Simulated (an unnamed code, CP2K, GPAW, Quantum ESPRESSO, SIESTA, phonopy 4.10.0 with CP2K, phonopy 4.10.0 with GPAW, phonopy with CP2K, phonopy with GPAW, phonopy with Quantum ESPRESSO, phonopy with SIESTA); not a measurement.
# YGaTe3 (Pm-3m): frozen phonons in the unit cell, part 2 of 3

Aim: the zone-centre modes of YGaTe3 (Pm-3m) from the forces on displaced atoms, in more than one program.

Quantum ESPRESSO 7.5; DFT LDA, scalar-relativistic, plane waves, JTH PAW pseudopotentials (first level; the others are named where they enter).

So far, highest optical zone-centre mode (no LO-TO term) (cm⁻¹): step 5 (from forces to phonons, Quantum ESPRESSO LDA (own cell)) 222.

The structure was built from a prototype and need not be the compound's stable phase.

## Step 7: Displaced cells, GPAW LDA (own cell)

Level of this step: DFT LDA, scalar-relativistic, plane waves, GPAW PAW setups (GPAW).

File forces.py:

```python
import os
import numpy as np
from ase.io import read, write
from gpaw import GPAW, PW, FermiDirac
from glob import glob
from ase.parallel import parprint, world

def calculator(label):
    return GPAW(mode=PW(600), xc='LDA', kpts={'size': (8, 8, 8), 'gamma': True}, occupations=FermiDirac(0.1),
                convergence={'forces': 1e-4, 'density': 1e-7}, maxiter=200, txt=label + '.txt')

forces = []
for name in sorted(glob('POSCAR-*')):
    atoms = read(name, format='vasp')
    atoms.calc = calculator(name.replace('POSCAR', 'disp'))
    forces.append(atoms.get_forces())
    parprint(name, 'energy', round(atoms.get_potential_energy(), 6), 'eV  largest force', round(float(abs(forces[-1]).max()), 5), 'eV/A', flush=True)
if world.rank == 0:
    np.save('forces.npy', np.array(forces))
```

File POSCAR:

```
Y  Ga Te
 1.0000000000000000
     5.2281971000000000    0.0000000000000000    0.0000000000000000
     0.0000000000000000    5.2281971000000000    0.0000000000000000
     0.0000000000000000    0.0000000000000000    5.2281971000000000
 Y   Ga  Te 
   1   1   3
Direct
  0.0000000000000000  0.0000000000000000  0.0000000000000000
  0.5000000000000000  0.5000000000000000  0.5000000000000000
  0.5000000000000000  0.5000000000000000  0.0000000000000000
  0.5000000000000000  0.0000000000000000  0.5000000000000000
  0.0000000000000000  0.5000000000000000  0.5000000000000000
```

File displace.py:

```python
import phonopy
from phonopy.interface.calculator import read_crystal_structure, write_supercells_with_displacements

cell, info = read_crystal_structure('POSCAR', interface_mode='vasp')
ph = phonopy.Phonopy(cell, supercell_matrix=[1, 1, 1], primitive_matrix='P')
ph.generate_displacements(distance=0.02)
write_supercells_with_displacements('vasp', ph.supercell, ph.supercells_with_displacements)
ph.save('phonopy_disp.yaml')
print(len(ph.supercells_with_displacements), 'displaced supercells of', len(ph.supercell), 'atoms')
```

Started as:

```console
$ python displace.py
$ mpirun -n 4 gpaw python forces.py
```

Log:

```text
POSCAR-001 energy -21.527156 eV  largest force 0.05367 eV/A
POSCAR-002 energy -21.525419 eV  largest force 0.1672 eV/A
POSCAR-003 energy -21.525593 eV  largest force 0.17621 eV/A
```

Numbers from this step:

- net force left over, by displaced cell: 0, 0, 0 eV/Å

The largest force components lie between 0.054 and 0.18 eV/Å.

## Step 8: From forces to phonons, GPAW LDA (own cell)

File phonons.py:

```python
import numpy as np
import phonopy

ph = phonopy.load('phonopy_disp.yaml', produce_fc=False, is_nac=False)
f = np.load('forces.npy')
ph.forces = f - f.mean(axis=1, keepdims=True)
ph.produce_force_constants()
ph.symmetrize_force_constants()
ph.run_qpoints([[0, 0, 0]])
print('THz', np.round(ph.qpoints.frequencies[0], 3))
ph.set_irreps([0, 0, 0], degeneracy_tolerance=0.05)
ph.show_irreps()
```

Started as:

```console
$ python phonons.py
```

Log:

```text
THz [-3.279 -3.279 -3.279 -2.541 -2.541 -2.541 -0.    -0.     0.     1.235
  1.235  1.235  6.736  6.736  6.736]

-------------------------------
  Irreducible representations
-------------------------------
q-point: [0. 0. 0.]
Point group: m-3m
Point group at q-point: m-3m

Original rotation matrices:

     1         2         3         4         5         6
 --------  --------  --------  --------  --------  --------
  1  0  0  -1  0  0   0 -1  0   0  1  0  -1  0  0   1  0  0
  0  1  0   0 -1  0   1  0  0  -1  0  0   0 -1  0   0  1  0
  0  0  1   0  0 -1   0  0  1   0  0 -1   0  0  1   0  0 -1

     7         8         9        10        11        12
 --------  --------  --------  --------  --------  --------
  0  1  0   0 -1  0   1  0  0  -1  0  0   0 -1  0   0  1  0
 -1  0  0   1  0  0   0 -1  0   0  1  0  -1  0  0   1  0  0
  0  0  1   0  0 -1   0  0 -1   0  0  1   0  0 -1   0  0  1

    13        14        15        16        17        18
 --------  --------  --------  --------  --------  --------
 -1  0  0   1  0  0   0  1  0   0 -1  0   0  0  1   0  0 -1
  0  1  0   0 -1  0   1  0  0  -1  0  0   1  0  0  -1  0  0
  0  0 -1   0  0  1   0  0 -1   0  0  1   0  1  0   0 -1  0

    19        20        21        22        23        24
 --------  --------  --------  --------  --------  --------
  0  0  1   0  0 -1   0  0  1   0  0 -1   0  0  1   0  0 -1
  0 -1  0   0  1  0  -1  0  0   1  0  0   0  1  0   0 -1  0
  1  0  0  -1  0  0   0 -1  0   0  1  0  -1  0  0   1  0  0

    25        26        27        28        29        30
 --------  --------  --------  --------  --------  --------
  0  0 -1   0  0  1   0  0 -1   0  0  1   0  0 -1   0  0  1
  1  0  0  -1  0  0   0 -1  0   0  1  0  -1  0  0   1  0  0
  0 -1  0   0  1  0  -1  0  0   1  0  0   0  1  0   0 -1  0

    31        32        33        34        35        36
 --------  --------  --------  --------  --------  --------
  0  0 -1   0  0  1   0  1  0   0 -1  0   1  0  0  -1  0  0
[...]
37        38        39        40        41        42
 --------  --------  --------  --------  --------  --------
[...]
43        44        45        46        47        48
 --------  --------  --------  --------  --------  --------
[...]
Transformation matrix:

 1.000  0.000  0.000
 0.000  1.000  0.000
 0.000  0.000  1.000

Rotation matrices after transformation matrix:

     E         i        C4        S4       C4^2       sgh
 --------  --------  --------  --------  --------  --------
[...]
C4        S4       C4^2       sgh       C2        sgd
 --------  --------  --------  --------  --------  --------
[...]
C4^2       sgh       C2        sgd       C3        S6
 --------  --------  --------  --------  --------  --------
[...]
C2        sgd       C3        S6        C4        S4
 --------  --------  --------  --------  --------  --------
[...]
C3        S6        C2        sgd       C3        S6
 --------  --------  --------  --------  --------  --------
[...]
C4        S4        C3        S6        C4        S4
 --------  --------  --------  --------  --------  --------
[...]
0  1  0   0 -1  0   0  0  1   0  0 -1   0  0  1   0  0 -1
  1  0  0  -1  0  0   1  0  0  -1  0  0   0 -1  0   0  1  0

    C3        S6        C2        sgd       C3        S6
 --------  --------  --------  --------  --------  --------
  0 -1  0   0  1  0  -1  0  0   1  0  0   0 -1  0   0  1  0
  0  0  1   0  0 -1   0  0  1   0  0 -1   0  0 -1   0  0  1
 -1  0  0   1  0  0   0  1  0   0 -1  0   1  0  0  -1  0  0

    C2        sgd       C3        S6        C4        S4
 --------  --------  --------  --------  --------  --------
 -1  0  0   1  0  0   0  1  0   0 -1  0   1  0  0  -1  0  0
  0  0 -1   0  0  1   0  0 -1   0  0  1   0  0 -1   0  0  1
  0 -1  0   0  1  0  -1  0  0   1  0  0   0  1  0   0 -1  0

Character table:

  1 (  -3.279): T1u
    ( 3,   0.0) ( 3, 180.0) ( 1,   0.0) ( 1, 180.0) ( 1, 180.0) ( 1,   0.0)
    ( 1,   0.0) ( 1, 180.0) ( 1, 180.0) ( 1,   0.0) ( 1, 180.0) ( 1,   0.0)
    ( 1, 180.0) ( 1,   0.0) ( 1, 180.0) ( 1,   0.0) ( 0,   0.0) ( 0,   0.0)
    ( 1, 180.0) ( 1,   0.0) ( 0,   0.0) ( 0,   0.0) ( 1,   0.0) ( 1, 180.0)
    ( 0,   0.0) ( 0,   0.0) ( 1, 180.0) ( 1,   0.0) ( 0,   0.0) ( 0,   0.0)
    ( 1,   0.0) ( 1, 180.0) ( 0,   0.0) ( 0,   0.0) ( 1,   0.0) ( 1, 180.0)
    ( 0,   0.0) ( 0,   0.0) ( 1, 180.0) ( 1,   0.0) ( 0,   0.0) ( 0,   0.0)
    ( 1, 180.0) ( 1,   0.0) ( 0,   0.0) ( 0,   0.0) ( 1,   0.0) ( 1, 180.0)

  4 (  -2.541): T2u
    ( 3,   0.0) ( 3, 180.0) ( 1, 180.0) ( 1,   0.0) ( 1, 180.0) ( 1,   0.0)
    ( 1, 180.0) ( 1,   0.0) ( 1, 180.0) ( 1,   0.0) ( 1,   0.0) ( 1, 180.0)
    ( 1, 180.0) ( 1,   0.0) ( 1,   0.0) ( 1, 180.0) ( 0,   0.0) ( 0,   0.0)
    ( 1,   0.0) ( 1, 180.0) ( 0,   0.0) ( 0,   0.0) ( 1, 180.0) ( 1,   0.0)
    ( 0,   0.0) ( 0,   0.0) ( 1,   0.0) ( 1, 180.0) ( 0,   0.0) ( 0,   0.0)
    ( 1, 180.0) ( 1,   0.0) ( 0,   0.0) ( 0,   0.0) ( 1, 180.0) ( 1,   0.0)
    ( 0,   0.0) ( 0,   0.0) ( 1,   0.0) ( 1, 180.0) ( 0,   0.0) ( 0,   0.0)
    ( 1,   0.0) ( 1, 180.0) ( 0,   0.0) ( 0,   0.0) ( 1, 180.0) ( 1,   0.0)

  7 (  -0.000): T1u
[...]
10 (   1.235): T1u
[...]
13 (   6.736): T1u
    ( 3,   0.0) ( 3, 180.0) ( 1,   0.0) ( 1, 180.0) ( 1, 180.0) ( 1,   0.0)
    ( 1,   0.0) ( 1, 180.0) ( 1, 180.0) ( 1,   0.0) ( 1, 180.0) ( 1,   0.0)
    ( 1, 180.0) ( 1,   0.0) ( 1, 180.0) ( 1,   0.0) ( 0,   0.0) ( 0,   0.0)
    ( 1, 180.0) ( 1,   0.0) ( 0,   0.0) ( 0,   0.0) ( 1,   0.0) ( 1, 180.0)
    ( 0,   0.0) ( 0,   0.0) ( 1, 180.0) ( 1,   0.0) ( 0,   0.0) ( 0,   0.0)
    ( 1,   0.0) ( 1, 180.0) ( 0,   0.0) ( 0,   0.0) ( 1,   0.0) ( 1, 180.0)
    ( 0,   0.0) ( 0,   0.0) ( 1, 180.0) ( 1,   0.0) ( 0,   0.0) ( 0,   0.0)
    ( 1, 180.0) ( 1,   0.0) ( 0,   0.0) ( 0,   0.0) ( 1,   0.0) ( 1, 180.0)
```

Worked out from the results:

| Property | Result |
| --- | --- |
| highest optical zone-centre mode (no LO-TO term) | 224.7 cm⁻¹ |
| lowest optical zone-centre mode | -109.4 cm⁻¹ |

No LO-TO term; unit eigenvectors of the mass-weighted matrix. Modes at Γ, with each element's share of the kinetic energy (negative means imaginary):

| mode | frequency (cm⁻¹) | symmetry | Y % | Ga % | Te % |
| --- | --- | --- | --- | --- | --- |
| 1 | -109.4 | T1u | 70 | 1 | 29 |
| 2 | -109.4 | T1u | 70 | 1 | 29 |
| 3 | -109.4 | T1u | 70 | 1 | 29 |
| 4 | -84.7 | T2u | 0 | 0 | 100 |
| 5 | -84.7 | T2u | 0 | 0 | 100 |
| 6 | -84.7 | T2u | 0 | 0 | 100 |
| 7 | 0.0 | T1u | 16 | 13 | 71 |
| 8 | 0.0 | T1u | 16 | 13 | 71 |
| 9 | 0.0 | T1u | 16 | 13 | 71 |
| 10 | 41.2 | T1u | 13 | 40 | 47 |
| 11 | 41.2 | T1u | 13 | 40 | 47 |
| 12 | 41.2 | T1u | 13 | 40 | 47 |
| 13 | 224.7 | T1u | 0 | 46 | 54 |
| 14 | 224.7 | T1u | 0 | 46 | 54 |
| 15 | 224.7 | T1u | 0 | 46 | 54 |

The highest optical mode goes from 222 cm⁻¹ in the first level to 225 cm⁻¹, in a cell 0.2 % smaller, which alone would push it that way.

## Step 9: The two compared: Quantum ESPRESSO LDA JTH PAW 50 (own cell) and GPAW LDA 600 (own cell)

Both runs label their modes, so like is set beside like.

Worked out from the results:

| Property | Result |
| --- | --- |
| root-mean-square difference | 1.73 cm⁻¹ |
| largest difference | 3.04 cm⁻¹ |

Optical modes, paired by symmetry label. Frequencies side by side, by row:

| q (reciprocal lattice) | mode | Quantum ESPRESSO LDA JTH PAW 50 (own cell) (cm⁻¹) | GPAW LDA 600 (own cell) (cm⁻¹) |
| --- | --- | --- | --- |
| 0 0 0 | 1 | -109.2 | -109.4 |
| 0 0 0 | 2 | -109.2 | -109.4 |
| 0 0 0 | 3 | -109.2 | -109.4 |
| 0 0 0 | 4 | -85.56 | -84.74 |
| 0 0 0 | 5 | -85.56 | -84.74 |
| 0 0 0 | 6 | -85.56 | -84.74 |
| 0 0 0 | 10 | 39.77 | 41.19 |
| 0 0 0 | 11 | 39.77 | 41.19 |
| 0 0 0 | 12 | 39.77 | 41.19 |
| 0 0 0 | 13 | 221.7 | 224.7 |
| 0 0 0 | 14 | 221.7 | 224.7 |
| 0 0 0 | 15 | 221.7 | 224.7 |

The largest difference on the solved modes is 3.0 cm⁻¹, 1.4 % of the first level's highest frequency, on a mode that goes from 222 to 225 cm⁻¹.

## Step 10: Forces on displaced atoms, CP2K LDA DZVP-MOLOPT-SR-GTH

Gaussian orbitals (DZVP-MOLOPT-SR-GTH) carry the states and a plane-wave grid the density; both limit the forces.

This step: DFT LDA, Gaussian and plane waves, DZVP-MOLOPT-SR-GTH basis, GTH pseudopotentials (CP2K 2026.2).

File forces.py:

```python
import os
import numpy as np
from ase.io import read, write
from ase.units import Rydberg
from ase.calculators.cp2k import CP2K
from glob import glob

INP = '''&FORCE_EVAL
 &DFT
  &XC
   &XC_FUNCTIONAL PADE
   &END
  &END
  &MGRID
   REL_CUTOFF 60
  &END
  &QS
   EPS_DEFAULT 1E-12
  &END
  &KPOINTS
   SCHEME MONKHORST-PACK 8 8 8
   GAMMA_CENTERED T
  &END
  &SCF
   EPS_SCF 2E-8
   SCF_GUESS ATOMIC
   ADDED_MOS 10
   &DIAGONALIZATION
   &END
   &MIXING
    METHOD BROYDEN_MIXING
    ALPHA 0.2
    NBUFFER 10
   &END
   &SMEAR
    METHOD FERMI_DIRAC
    ELECTRONIC_TEMPERATURE 1160
   &END
  &END
 &END
&END'''

def calculator(label):
    return CP2K(command='mpirun -n 4 cp2k.psmp -s', label=label, xc=None, basis_set='DZVP-MOLOPT-SR-GTH', basis_set_file='BASIS_MOLOPT',
                potential_file='GTH_POTENTIALS', pseudo_potential='GTH-PADE', cutoff=1200 * Rydberg, max_scf=200,
                stress_tensor=False, print_level='MEDIUM', inp=INP)

forces = []
for name in sorted(glob('POSCAR-*')):
    atoms = read(name, format='vasp')
    atoms.calc = calculator(name.replace('POSCAR', 'disp'))
    forces.append(atoms.get_forces())
    print(name, 'energy', round(atoms.get_potential_energy(), 6), 'eV  largest force', round(float(abs(forces[-1]).max()), 5), 'eV/A', flush=True)
    atoms.calc.close()
np.save('forces.npy', np.array(forces))
```

File POSCAR:

```
Y  Ga Te
 1.0000000000000000
     5.2322858000000005    0.0000000000000000    0.0000000000000000
     0.0000000000000000    5.2322858000000005    0.0000000000000000
     0.0000000000000000    0.0000000000000000    5.2322858000000005
 Y   Ga  Te 
   1   1   3
Direct
  0.0000000000000000  0.0000000000000000  0.0000000000000000
  0.5000000000000000  0.5000000000000000  0.5000000000000000
  0.5000000000000000  0.5000000000000000  0.0000000000000000
  0.5000000000000000  0.0000000000000000  0.5000000000000000
  0.0000000000000000  0.5000000000000000  0.5000000000000000
```

displace.py is that of step 7.

Started as:

```console
$ python displace.py
$ python forces.py
```

Log:

```text
POSCAR-001 energy -3745.43609 eV  largest force 0.05493 eV/A
POSCAR-002 energy -3745.434353 eV  largest force 0.16357 eV/A
POSCAR-003 energy -3745.434499 eV  largest force 0.17703 eV/A
```

Worked out from the results:

- net force left over, by displaced cell: 0, 7.00e-5, 0 eV/Å

The largest force components lie between 0.055 and 0.18 eV/Å.

## Step 11: From forces to phonons, CP2K LDA DZVP-MOLOPT-SR-GTH

phonons.py is that of step 8.

Started as:

```console
$ python phonons.py
```

Log:

```text
THz [-3.304 -3.304 -3.304 -2.554 -2.554 -2.554 -0.    -0.     0.     1.376
  1.376  1.376  6.694  6.694  6.694]

-------------------------------
  Irreducible representations
-------------------------------
q-point: [0. 0. 0.]
Point group: m-3m
Point group at q-point: m-3m

Original rotation matrices:

     1         2         3         4         5         6
 --------  --------  --------  --------  --------  --------
  1  0  0  -1  0  0   0 -1  0   0  1  0  -1  0  0   1  0  0
  0  1  0   0 -1  0   1  0  0  -1  0  0   0 -1  0   0  1  0
  0  0  1   0  0 -1   0  0  1   0  0 -1   0  0  1   0  0 -1

     7         8         9        10        11        12
 --------  --------  --------  --------  --------  --------
[...]
13        14        15        16        17        18
 --------  --------  --------  --------  --------  --------
[...]
37        38        39        40        41        42
[...]
43        44        45        46        47        48
[...]
Transformation matrix:

 1.000  0.000  0.000
 0.000  1.000  0.000
[...]
C2        sgd       C3        S6        C4        S4
[...]
C3        S6        C2        sgd       C3        S6
[...]
C4        S4        C3        S6        C4        S4
[...]
C3        S6        C2        sgd       C3        S6
 --------  --------  --------  --------  --------  --------
[...]
C2        sgd       C3        S6        C4        S4
 --------  --------  --------  --------  --------  --------
[...]
0  0 -1   0  0  1   0  0 -1   0  0  1   0  0 -1   0  0  1
  0 -1  0   0  1  0  -1  0  0   1  0  0   0  1  0   0 -1  0

Character table:

  1 (  -3.304): T1u
    ( 3,   0.0) ( 3, 180.0) ( 1,   0.0) ( 1, 180.0) ( 1, 180.0) ( 1,   0.0)
    ( 1,   0.0) ( 1, 180.0) ( 1, 180.0) ( 1,   0.0) ( 1, 180.0) ( 1,   0.0)
    ( 1, 180.0) ( 1,   0.0) ( 1, 180.0) ( 1,   0.0) ( 0,   0.0) ( 0,   0.0)
[...]
4 (  -2.554): T2u
[...]
7 (  -0.000): T1u
[...]
10 (   1.376): T1u
[...]
13 (   6.694): T1u
[...]
( 0,   0.0) ( 0,   0.0) ( 1, 180.0) ( 1,   0.0) ( 0,   0.0) ( 0,   0.0)
    ( 1, 180.0) ( 1,   0.0) ( 0,   0.0) ( 0,   0.0) ( 1,   0.0) ( 1, 180.0)
```

Worked out from the results:

| Item | Value |
| --- | --- |
| highest optical zone-centre mode (no LO-TO term) | 223.3 cm⁻¹ |
| lowest optical zone-centre mode | -110.2 cm⁻¹ |

No LO-TO term; unit eigenvectors of the mass-weighted matrix. The modes at Γ (shares of kinetic energy by element, %) (negative means imaginary):

| mode | frequency (cm⁻¹) | symmetry | Y % | Ga % | Te % |
| --- | --- | --- | --- | --- | --- |
| 1 | -110.2 | T1u | 71 | 1 | 28 |
| 2 | -110.2 | T1u | 71 | 1 | 28 |
| 3 | -110.2 | T1u | 71 | 1 | 28 |
| 4 | -85.2 | T2u | 0 | 0 | 100 |
| 5 | -85.2 | T2u | 0 | 0 | 100 |
| 6 | -85.2 | T2u | 0 | 0 | 100 |
| 7 | 0.0 | T1u | 16 | 13 | 71 |
| 8 | 0.0 | T1u | 16 | 13 | 71 |
| 9 | 0.0 | T1u | 16 | 13 | 71 |
| 10 | 45.9 | T1u | 12 | 41 | 46 |
| 11 | 45.9 | T1u | 12 | 41 | 46 |
| 12 | 45.9 | T1u | 12 | 41 | 46 |
| 13 | 223.3 | T1u | 0 | 45 | 55 |
| 14 | 223.3 | T1u | 0 | 45 | 55 |
| 15 | 223.3 | T1u | 0 | 45 | 55 |

The highest optical mode goes from 221.7 cm⁻¹ in the first level to 223.3 cm⁻¹ in the same cell.

## Step 12: The two compared: Quantum ESPRESSO LDA JTH PAW 50 (own cell) and CP2K LDA DZVP-MOLOPT-SR-GTH 1200

Numbers from this step:

* root-mean-square difference: 3.21 cm⁻¹
* largest difference: 6.12 cm⁻¹

Optical modes, paired by symmetry label. Frequencies side by side, by row:

| q (reciprocal lattice) | mode | Quantum ESPRESSO LDA JTH PAW 50 (own cell) (cm⁻¹) | CP2K LDA DZVP-MOLOPT-SR-GTH 1200 (cm⁻¹) |
| --- | --- | --- | --- |
| 0 0 0 | 1 | -109.2 | -110.2 |
| 0 0 0 | 2 | -109.2 | -110.2 |
| 0 0 0 | 3 | -109.2 | -110.2 |
| 0 0 0 | 4 | -85.56 | -85.18 |
| 0 0 0 | 5 | -85.56 | -85.18 |
| 0 0 0 | 6 | -85.56 | -85.18 |
| 0 0 0 | 10 | 39.77 | 45.89 |
| 0 0 0 | 11 | 39.77 | 45.89 |
| 0 0 0 | 12 | 39.77 | 45.89 |
| 0 0 0 | 13 | 221.7 | 223.3 |
| 0 0 0 | 14 | 221.7 | 223.3 |
| 0 0 0 | 15 | 221.7 | 223.3 |

The largest difference on the solved modes is 6.1 cm⁻¹, 2.8 % of the first level's highest frequency, on a mode that goes from 40 to 46 cm⁻¹.

## Step 13: Forces on displaced atoms, SIESTA LDA DZP

Strictly confined atomic orbitals (DZP) keep the basis small; forces then carry an error of the basis and a ripple from the real-space grid.

This step: DFT LDA, numerical atomic orbitals (DZP), PseudoDojo norm-conserving pseudopotentials converted to PSML (SIESTA 5.4.2).

File forces.py:

```python
import os
import numpy as np
from ase.io import read, write
from ase.units import Rydberg
from ase.calculators.siesta import Siesta
from ase.calculators.siesta.parameters import Species
from glob import glob

def calculator(label):
    return Siesta(label='siesta', directory=label, command='mpirun -n 4 siesta < PREFIX.fdf > PREFIX.out', xc='PW92', basis_set='DZP',
                  energy_shift=0.02 * Rydberg, mesh_cutoff=800 * Rydberg, spin='non-polarized', pseudo_path=os.path.abspath('pseudo'), symlink_pseudos=True,
                  species=[Species(symbol=e, basis_set='DZP', pseudopotential=e + '.psml') for e in ['Y', 'Ga', 'Te']],
                  fdf_arguments={'kgrid.MonkhorstPack': ['8 0 0 0.0', '0 8 0 0.0', '0 0 8 0.0'], 'SCF.DM.Tolerance': 1e-6, 'MaxSCFIterations': 200, 'SCF.MustConverge': True,
                                 'ElectronicTemperature': '0.1 eV', 'SCF.Mixer.Weight': 0.2, 'SCF.Mixer.History': 8, 'Diag.ParallelOverK': True,
                                 'Grid.CellSampling': ['0.5 0.5 0.0', '0.5 0.0 0.5', '0.0 0.5 0.5']})

forces = []
for name in sorted(glob('POSCAR-*')):
    atoms = read(name, format='vasp')
    atoms.calc = calculator(name.replace('POSCAR', 'disp'))
    forces.append(atoms.get_forces())
    print(name, 'energy', round(atoms.get_potential_energy(), 6), 'eV  largest force', round(float(abs(forces[-1]).max()), 5), 'eV/A', flush=True)
np.save('forces.npy', np.array(forces))
```

POSCAR is that of step 10.

displace.py is that of step 10.

Started as:

```console
$ python displace.py
$ python forces.py
```

Log:

```text
POSCAR-001 energy -11723.085745 eV  largest force 0.05331 eV/A
POSCAR-002 energy -11723.083849 eV  largest force 0.20099 eV/A
POSCAR-003 energy -11723.084049 eV  largest force 0.20483 eV/A
```

Worked out from the results:

* net force left over, by displaced cell: 9.00e-5, 5.80e-4, 1.00e-5 eV/Å

The largest force components lie between 0.053 and 0.20 eV/Å.

(Continued in part 3 of 3.)

[Host names and launcher messages were left out of these logs when they were recorded.]

[Logs are printed without paths, hosts, clocks, repeated set-up lines and the standing remarks that a program may print on its own settings, such as how far it seeks lower states.]

[Hosts, paths, dates, database ids (printed as entryN), source tags and the programs' standing remarks are cut or masked in the printed files.]
